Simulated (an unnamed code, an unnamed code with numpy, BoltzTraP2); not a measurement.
# SiGeC2 (invented, CuAu-ordered zincblende type): Seebeck coefficient, 300 K against p-type doping, fitted and tested on a withheld row

System: SiGeC2 (invented, CuAu-ordered zincblende type), 1 Si, 1 Ge and 2 C in the cell, space group P-4m2. Cell as run: a = 3.156, b = 3.156, c = 4.453 Å, angles 90.0, 90.0, 90.0°, 4 atoms. From the study “Carriers in SiGeC2 (invented, CuAu-ordered zincblende type)”.

Method: DFT PBEsol, scalar-relativistic, plane waves, PAW (unnamed code). Settings shared by all rows: cutoff 420 eV. Semilocal functionals usually give gaps that are too small, and light masses that are too light along with them. Spin–orbit coupling is left out, which can shift and split bands of the heavier elements. The structure was built on a prototype and is not known to exist; its stability against other structures was not tested.

Boltzmann transport in rigid bands with a constant relaxation time, without phonon drag. Mean of the diagonal.

The table, with one value held back:

```
p-type doping (cm⁻³)  Seebeck coefficient, 300 K (μV/K)
            1.000e17                              728.5
            1.000e18                              530.3
            3.000e18                              436.0
            1.000e19                                  ?
            3.000e19                              243.3
            1.000e20                              154.5
            3.000e20                               98.6
            1.000e21                               62.3
```

**Question.** Fit the rows given and predict the Seebeck coefficient, 300 K at p-type doping = 1.000e19 cm⁻³.

**Law.** For a non-degenerate semiconductor the Seebeck coefficient moves by (k/e) ln 10 = 198 μV/K for each decade of carriers, a straight line in log10 n. Only rows with |S| over 200 μV/K (a picked bound, near the onset of degeneracy) and past any maximum of |S| are used. In symbols, S = c0 + c1 log10 n, with Seebeck coefficient, 300 K in μV/K.

**Fit.** Least squares on 4 rows: the means are 18.2385 for log10 n and 484.525 for the value; the sums about the means are Sxx = 3.18153 and Sxy = -623.411. So c1 = Sxy/Sxx = -195.947 and c0 = 484.525 − c1 × 18.2385 = 4058.3.

```
p-type doping (cm⁻³)  log10 n  computed     fit  computed − fit
            1.000e17       17     728.5  727.20            1.30
            1.000e18       18     530.3  531.25           -0.95
            3.000e18   18.477     436.0  437.79           -1.79
            3.000e19   19.477     243.3  241.84            1.46
```

The slope is -196 μV/K a decade, 99 % of the non-degenerate 198.

**Prediction.** At p-type doping = 1.000e19 cm⁻³, log10 n = 19, so the law predicts 335.31 μV/K. The computed value is 333.7 μV/K, 1.61 below the prediction (0.5 % of it). The row lies between fitted rows, so this is an interpolation. The miss is about equal to the rms residual of the fit, 1.41.

Measured cost of this study's runs, whether or not they are used above (unnamed code, PBEsol, SiGeC2, 4 atoms, cutoff 420 eV), all on 2 threads of Arm Neoverse V2, shared host:

| run | k-mesh | dense mesh | runs | wall time |
| --- | --- | --- | --- | --- |
| SCF | 6×6×4 | – | 1 | 1.1 s |
| cell relaxation | 6×6×4 | – | 1 | 5.7 s |
| cell relaxation | 8×8×6 | – | 2 | 6.2 to 8.4 s each |
| SCF, dense-mesh levels and bands, from a saved state | 8×8×6 | 18×18×14 | 1 | 16 s |
| SCF and states at listed k-points, from a saved state | 8×8×6 | – | 3 | 3.3 to 7.8 s each |

[Launcher and loader lines and one remark on files are left out of these logs.]

[Logs are printed without paths, hosts, clocks, repeated set-up lines and the standing remarks that a program may print on its own settings, such as how far it seeks lower states.]

[Hosts, paths, dates, database ids (printed as entryN), source tags and the programs' standing remarks are cut or masked in the printed files.]
